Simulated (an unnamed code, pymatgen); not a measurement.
# Powder indexing, worked

A single-phase powder gives the lines below with neutrons of λ = 1 Å. It contains Mg, F and H. Its calculated density is 2.66 g/cm³.

The pattern is calculated, not measured: kinematic powder neutron diffraction, constant wavelength, bound coherent scattering lengths of natural elements, Lorentz factor 1/(sin² θ cos θ), nuclear scattering alone (pymatgen; no thermal factor). Listed are lines of intensity 2 or more between 1° and 60°.

2θ in degrees (relative intensity): 11.383 (52), 20.815 (3.1), 22.880 (17), 24.660 (100), 28.869 (38), 35.155 (12), 37.067 (21), 38.979 (34), 42.360 (22), 42.964 (5.8), 46.106 (32), 50.165 (2.6), 50.565 (6.6), 52.009 (12), 53.489 (40), 56.184 (14), 57.043 (44), 59.275 (11), 59.808 (4.9)

Find the lattice, the cell and the symmetry.

A cell with tetragonal axes accounts for every line: 1/d² = (h² + k²)/a² + l²/c². Least squares over the listed lines gives 1/a² = 0.091199 and 1/c² = 0.039338 Å⁻².

```
2θ (°)  1/d² obs  hkl  1/d² calc
11.383   0.03934  001    0.03934
20.815   0.13053  101    0.13054
22.880   0.15736  002    0.15735
24.660   0.18240  110    0.18240
28.869   0.24855  102    0.24855
35.155   0.36481  200    0.36480
37.067   0.40414  201    0.40414
38.979   0.44525  103    0.44524
42.360   0.52215  202    0.52215
42.964   0.53644  113    0.53644
46.106   0.61335  212    0.61335
50.165   0.71884  203    0.71884
50.565   0.72960  220    0.72959
52.009   0.76892  221    0.76893
53.489   0.81005  213    0.81004
56.184   0.88694  222    0.88695
57.043   0.91198  310    0.91199
59.275   0.97816  302    0.97815
59.808   0.99420  204    0.99421
```

Cell: a = 3.3113 Å, c = 5.0419 Å; volume 55.3 Å³.

In the true structure no condition holds for general hkl: the lattice is primitive. Further conditions: hk0: h+k=2n (conditions on zones mark glide planes, those on rows screw axes). Absences alone leave P4/n and P4/nmm; intensities must choose among them.

The cell's mass is ρV/1.6605 = 89 u, which 2 × MgHF (44.31 u each) matches.

Structure used (MgHF, P4/nmm (no. 129, origin choice 1)):

| site | atom | x | y | z |
| --- | --- | --- | --- | --- |
| 2c | Mg | 1/2 | 0 | 0.7776 |
| 2c | F | 1/2 | 0 | 0.3852 |
| 2a | H | 1/2 | 1/2 | 0 |

A made-up structure: cell and coordinates come from a PBE relaxation of a made-up starting structure.

Wall times of the underlying runs (MgHF), all on 4 threads of Intel Xeon at 2.80GHz (Skylake/Cascade Lake), shared host:

| program | run | level | atoms | k-mesh | cutoff | wall time |
| --- | --- | --- | --- | --- | --- | --- |
| pymatgen | neutron powder pattern | – | – | – | – | 1.5 s |
| unnamed code | cell relaxation | PBE | 6 | 8×8×5 | 420 eV | 15 s |

[Logs are printed without paths, hosts, clocks, repeated set-up lines and the standing remarks that a program may print on its own settings, such as how far it seeks lower states.]

[A formula made up here can match a known compound.]
